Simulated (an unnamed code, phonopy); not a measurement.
## Te2As (hypothetical): pressure against volume, fitted and tested on a withheld row

System: Te2As (hypothetical), 1 As and 2 Te in the cell, space group Fm-3m. From the study “Te2As (hypothetical, Fm-3m): phonons against volume”.

Method: DFT PBE, scalar-relativistic, plane waves, PAW (unnamed code). Settings shared by all rows: cutoff 420 eV. Imaginary modes appear at V/V0 = 0.97, 0.985, 1, 1.015, 1.03 and 1.05, so too few stable volumes remain for a free-energy fit. The q-mesh is coarse, so only a few wavevectors were solved. In a metal soft modes also hang on the k-mesh and the smearing, which were not converged here.

The table, with one value held back:

```
volume (Å³/atom)  pressure (GPa)
          28.969           1.588
          29.417           0.763
          29.865               ?
          30.313          -0.711
          30.761          -1.368
          31.358          -2.167
```

**Question.** What pressure should the row at volume = 29.865 Å³/atom hold? Fit a suitable law to the other rows.

**Law.** The bulk modulus is B = −dP/d ln V, and it changes with volume, so the pressure is fitted as a parabola in u = ln(V/30.313). In symbols, P = c0 + c1 u + c2 u², with pressure in GPa.

**Fit.** Least squares on 5 rows gives c0 = -0.7113, c1 = -46.2494 and c2 = 97.767.

```
volume (Å³/atom)          u  computed      fit  computed − fit
          28.969   -0.04535     1.588   1.5872          0.0008
          29.417  -0.030004     0.763   0.7644         -0.0014
          30.313          0    -0.711  -0.7113          0.0003
          30.761   0.014671    -1.368  -1.3688          0.0008
          31.358   0.033893    -2.167  -2.1665         -0.0005
```

At V = 30.313, where u = 0, the slope gives B = −dP/d ln V = 46.2 GPa. The fit crosses zero pressure at u = -0.0149, V = 29.86 Å³/atom.

**Prediction.** At volume = 29.865 Å³/atom, u = -0.014889, so the law predicts -0.0010 GPa. The computed value is -0.002 GPa, 0.0010 below the prediction. The row lies between fitted rows, so this is an interpolation. The miss is about equal to the rms residual of the fit, 0.0008.

Wall times in the study that this comes from, which may hold more runs than are used here (unnamed code, PBE, Te2As, 3 atoms, cutoff 420 eV), all on 4 threads of AMD EPYC 9R14 (Zen 4), shared host:

| run | k-mesh | q-mesh | runs | wall time |
| --- | --- | --- | --- | --- |
| SCF | 6×6×6 | – | 1 | 0.52 s |
| cell relaxation | 6×6×6 | – | 1 | 3.4 s |
| cell relaxation | 10×10×10 | – | 2 | 2.3 to 4.3 s each |
| DFPT phonons | 10×10×10 | 2×2×2 | 6 | 59 to 63 s each |
| SCF | 10×10×10 | – | 5 | 1 to 1.1 s each |

[Logs are printed without paths, hosts, clocks, repeated set-up lines and the standing remarks that a program may print on its own settings, such as how far it seeks lower states.]

[Hosts, paths, dates, database ids (printed as entryN), source tags and the programs' standing remarks are cut or masked in the printed files.]

[A step with changed settings may run another functional than the one named; its input shows which.]
